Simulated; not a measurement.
# Structural relaxation of glassy 72SiO2-16K2O-12SrO (mol %) (92 atoms), part 3 of 3

How does glassy 72SiO2-16K2O-12SrO (mol %) (92 atoms) relax, and what do bonds, charges and levels look like afterwards?

Kohn-Sham DFT, PBE, PAW (set soft_2), plane waves.

The cell: 23 Si, 10 K, 4 Sr and 55 O. The quench rate of 50 K/ps far exceeds what a furnace or splat quench reaches. The starting topology of bonds comes from the classical model. Only the Γ point is sampled, in a cell whose shortest periodic width is 11 Å.

So far, density (g/cm³): step 4 (local order after relaxation) 2.57.

## (5) Single point at the relaxed geometry

The electronic structure is read at the final geometry, in a run of its own.

The input, input.yaml:

```yaml
crystal:
  lattice:
    - [11.35349, 0.0, 0.0]
    - [0.0, 11.35349, 0.0]
    - [0.0, 0.0, 11.35349]
  atoms:
    - { symbol: Si, position: [0.23726, 0.10194, 0.65205] }
    - { symbol: Si, position: [0.92603, 0.51994, 0.56492] }
    - { symbol: Si, position: [0.99609, 0.25684, 0.62209] }
    - { symbol: Si, position: [0.69864, 0.42021, 0.42561] }
    [... 82 atom lines left out ...]
    - { symbol: O, position: [0.02365, 0.43418, 0.30067] }
    - { symbol: O, position: [0.94626, 0.2615, 0.17092] }
    - { symbol: O, position: [0.11198, 0.6541, 0.27467] }
    - { symbol: O, position: [0.99556, 0.40303, 0.61779] }
    - { symbol: O, position: [0.69908, 0.90761, 0.2292] }
    - { symbol: O, position: [0.97115, 0.03134, 0.13615] }
kpoints:
  mp_grid: { grid: [1, 1, 1] }
hamiltonian:
  xc: pbe
scf:
  occupations: { method: fixed }
output:
  forces: true
  stress: true
  populations: true
  dos:
    method: { smearing: { sigma: 0.08 } }
    de: 0.1
    projected: { site_lists: { K: [K], O: [O], Si: [Si], Sr: [Sr] } }
  eigenvalues: true
  write_density: true
  write_potential: true
  volumetric_format: npy
  elf: true
```

The run is started by

```sh
$ dft run input.yaml --threads 4 --pin off --max-ram 8192MiB --backend cpu --events-out ev --progress --plain --runs-dir out
```

Numbers of over 12 decimals in the logs are rounded to 6 here.

Log:

```text
[...]
Crystal: 92 atoms, lattice volume = 1463.485 Å³
Basis set: ecut = 420 eV, 28425 PW (Γ), exchange–correlation on 160×160×160 points (8 copies of the dense FFT grid, shifted against one another)
Bands: 368, of which v1, the nominal top of the filled ones, is band 276 counted from 1 (275 counted from 0)
Symmetry: 1 space group operations
[...]
k-points: 1
[...]
SCF iter   1: F=—  HF=-75493.693420 eV  |F-HF|=—  |Δ(HF+E_count)|=         —  Δρ=1.67e-3  dr2=4.06e-2  ethr=1.77e-3  ⟨swp⟩=5.0  Hψ=1433  notcnv=0  defer=88
[...]
SCF iter   9: F=-75493.702637 eV  HF=-75493.702637 eV  |F-HF|=9.26e-9  |Δ(HF+E_count)|=   6.27e-8  Δρ=1.41e-6  dr2=3.42e-8  ethr=1.81e-11  ⟨swp⟩=25.0  Hψ=4036  notcnv=0
SCF 1 converged in 9 iterations: F = -75493.702637 eV  dr2 = 3.42e-8
[...]
SCF converged after 9 iterations
Free energy (F): -75493.702637 eV
[...]
Internal energy: -75493.702637 eV  (E = F + TS)
E sigma→0 (E₀):  -75493.702637 eV
Fermi energy:    4.026681 eV
[...]
--- Forces (eV/Å), atoms counted from 1 ---
  atom   1  Si     0.00485831     0.00724525     0.00324478
  atom   2  Si    -0.01461999    -0.00744162     0.00323822
  atom   3  Si     0.01026447    -0.01092173     0.02225722
  atom   4  Si    -0.00875080    -0.01349348     0.01064685
  atom   5  Si    -0.00262359    -0.00104986    -0.01935255
  atom   6  Si    -0.00113222     0.00591350    -0.01929063
  atom   7  Si    -0.01134635     0.00179809    -0.00782227
  atom   8  Si    -0.00430885     0.00004995     0.00625626
  atom   9  Si     0.02039699     0.00656280    -0.00988294
  atom  10  Si    -0.00434557    -0.00458409    -0.01167545
  atom  11  Si    -0.00304677    -0.00211486     0.00958670
  atom  12  Si    -0.00678742     0.00597208    -0.00854595
  atom  13  Si    -0.02737679     0.02771930    -0.02822305
  atom  14  Si     0.00590295     0.02193110     0.00776134
[...]
atom  91  O      0.01064798    -0.00054279    -0.00598115
  atom  92  O      0.00352800    -0.00231585    -0.01901876
  max |Σ_I F_I| component: 5.28e-5 eV/Å
--- Stress (GPa, compression-positive) ---
       -1.242842       0.023770      -0.361344
        0.023770       0.044645       0.774975
       -0.361345       0.774975       0.020630
  P = ⅓ Tr σ = -0.3925 GPa (-3.925 kbar)
--- Band table (eV) ---
[...]
--- Löwdin populations: 92 sites ---
  site symbol       q [e]
     0     Si      2.4907
     1     Si      2.2536
     2     Si      2.2906
[...]
91      O      6.8187
  spilling = 0.011933 (of n_electrons = 552.000000)
```

Run time: 15 s. Hardware: 4 threads of Intel Xeon Platinum 8488C (Sapphire Rapids), shared host; peak memory 1.9 GiB; 54 s of CPU time.

Numbers from this run:

* free energy: -75493.7026 eV
* free energy per atom: -820.5837 eV/atom
* SCF cycles: 9
* pressure: -0.3925 GPa
* r.m.s. force component: 0.01029 eV/Å
* longest force: 0.04811 eV/Å
* Fermi energy: 4.027 eV
* gap (highest filled to lowest empty level): 3.167 eV
* spilling of the projection: 0.01193

Löwdin charges by element (they lack the spilled electrons, 0.072 e an atom on average):

```csv
element,coordination,atoms,mean charge (e),spread,least,most
K,all,10,0.863,0.01,0.847,0.881
O,all,55,-0.868,0.0872,-1.04,-0.776
Si,all,23,1.67,0.0592,1.51,1.75
Sr,all,4,1.80,0.0087,1.80,1.82
```

States in the cell by windows of 1 eV, zero at the Fermi level; the larger projections on atomic orbitals stand beside the total:

```csv
from (eV),to (eV),total,O p,Si p,O s,K p,Sr p
-18,-17,23.9,0.4,2.8,17.7,0.1,1.5
-17,-16,10.1,0.2,1.2,7.6,0.1,0.2
-16,-15,10.4,0.2,0.3,2.1,0.0,7.7
-15,-14,15.8,0.4,0.1,1.1,0.0,14.0
-14,-13,0.0,0.0,0.0,0.0,0.0,0.0
-13,-12,48.9,0.4,0.1,0.2,48.1,0.0
-12,-11,11.1,0.1,0.0,0.1,10.8,0.0
-11,-10,6.0,3.9,0.2,0.2,0.0,0.0
-10,-9,10.0,6.7,0.7,0.5,0.0,0.0
-9,-8,13.3,9.2,1.4,0.6,0.0,0.0
-8,-7,19.3,14.3,3.3,0.4,0.0,0.0
-7,-6,23.4,18.0,4.4,0.3,0.0,0.0
-6,-5,17.9,14.1,2.1,1.1,0.0,0.0
-5,-4,48.8,40.7,4.0,2.3,0.1,0.1
-4,-3,62.3,56.0,2.5,1.5,0.1,0.1
-3,-2,55.4,51.6,1.3,0.7,0.1,0.1
-2,-1,55.8,52.3,1.5,0.3,0.1,0.1
-1,0,16.5,15.7,0.3,0.0,0.0,0.0
0,1,1.2,1.2,0.0,0.0,0.0,0.0
1,3,0.0,0.0,0.0,0.0,0.0,0.0
3,4,2.0,0.0,0.0,0.4,0.0,0.0
4,5,8.7,0.7,0.7,0.9,0.0,0.0
```

The curve was stored every 0.10 eV, coarse against its broadening of 0.08 eV, so these counts are rough.

With fixed occupations the program's Fermi level is the highest filled level; weight inside the gap is the broadening of levels at its edges.

Between -26 and -18 eV lie 74 more states.

The stored curve holds about 524 of the 552 electrons; the rest, give or take the few that broadening carries across the Fermi level, lie in deeper levels below its range.

The levels nearest the highest filled one (over half full), pooled over k-points and spins:

```csv
level less the highest filled one (eV),occupation
-0.845,2
-0.683,2
-0.622,2
-0.486,2
-0.248,2
0,2
3.17,0
4.42,0
4.57,0
4.81,0
4.90,0
5.00,0
```

Mean Löwdin charges: K +0.86, O -0.87, Si +1.67, Sr +1.80 e (they miss 1.2 % of the electrons, so they add up to more than the cell's charge).

Local excerpt of 13 atoms (numbers count through the whole input) about Sr36, one of the 4 Sr atoms; x, y, z are measured from there.

```csv
atom,x,y,z,distance (Å),bonds,Löwdin charge (e)
Sr36,0.00,0.00,0.00,0.00,7,1.80
O45,-2.10,-0.68,0.87,2.37,3,-1.00
O54,-1.24,1.05,-1.90,2.50,3,-0.98
O56,1.04,-1.79,-1.45,2.53,3,-1.02
O47,1.26,2.24,-0.37,2.60,3,-0.83
O70,1.88,-1.05,1.71,2.75,4,-0.99
O44,0.65,1.78,2.06,2.80,3,-0.82
O59,-0.83,-2.89,0.07,3.01,4,-0.86
Si15,-2.08,-2.26,1.00,3.23,4,1.65
Si19,-0.06,-2.97,-1.43,3.30,4,1.57
Si14,1.49,2.91,1.14,3.46,4,1.66
Sr37,3.27,-1.66,-0.35,3.68,5,1.80
Si12,-0.61,1.69,-3.22,3.68,4,1.66
```

The column of bonds counts only the pairs O-Si within 2.16 Å, O-K within 3.18 Å, O-Sr within 3.05 Å; other neighbours, such as metal atoms beside each other in a compound, aren't counted, and periodic images can show an atom twice.

## (6) What came out

- energy change in the relaxation: -66.38 meV/atom
- r.m.s. displacement: 0.5877 Å
- largest displacement: 2.258 Å
- free energy per atom: -820.5837 eV/atom
- pressure: -0.3925 GPa
- r.m.s. force component: 0.01029 eV/Å
- gap (highest filled to lowest empty level): 3.167 eV
- wall time of the 3 DFT runs: 4.4 min

In words: Relaxation lowers the energy by 66.4 meV/atom and moves atoms by 0.59 Å r.m.s.; the r.m.s. force component goes from 0.92 to 0.010 eV/Å. From the first step to the last the energy fell by 6.107 eV, and the largest move was 2.26 Å (O40). The O-Si bonds go from 1.611 Å (spread 0.033) to 1.650 Å (spread 0.047), and their number from 92 to 93. 69 % of the oxygens bridge two formers (Si) and 31 % are non-bridging. The highest filled and lowest empty levels differ by 3.17 eV (at Γ alone); a semilocal functional tends to put such gaps too low. In a disordered cell it changes from sample to sample, and tail or defect levels can set it.

**Limits.** The network of bonds at the start is that of the classical potential that made the cell; in DFT atoms moved by 0.59 Å r.m.s.

[Logs are printed without paths, hosts, clocks, repeated set-up lines and the standing remarks that a program may print on its own settings, such as how far it seeks lower states.]

[Hosts, paths, dates, database ids (printed as entryN), source tags and the programs' standing remarks are cut or masked in the printed files.]
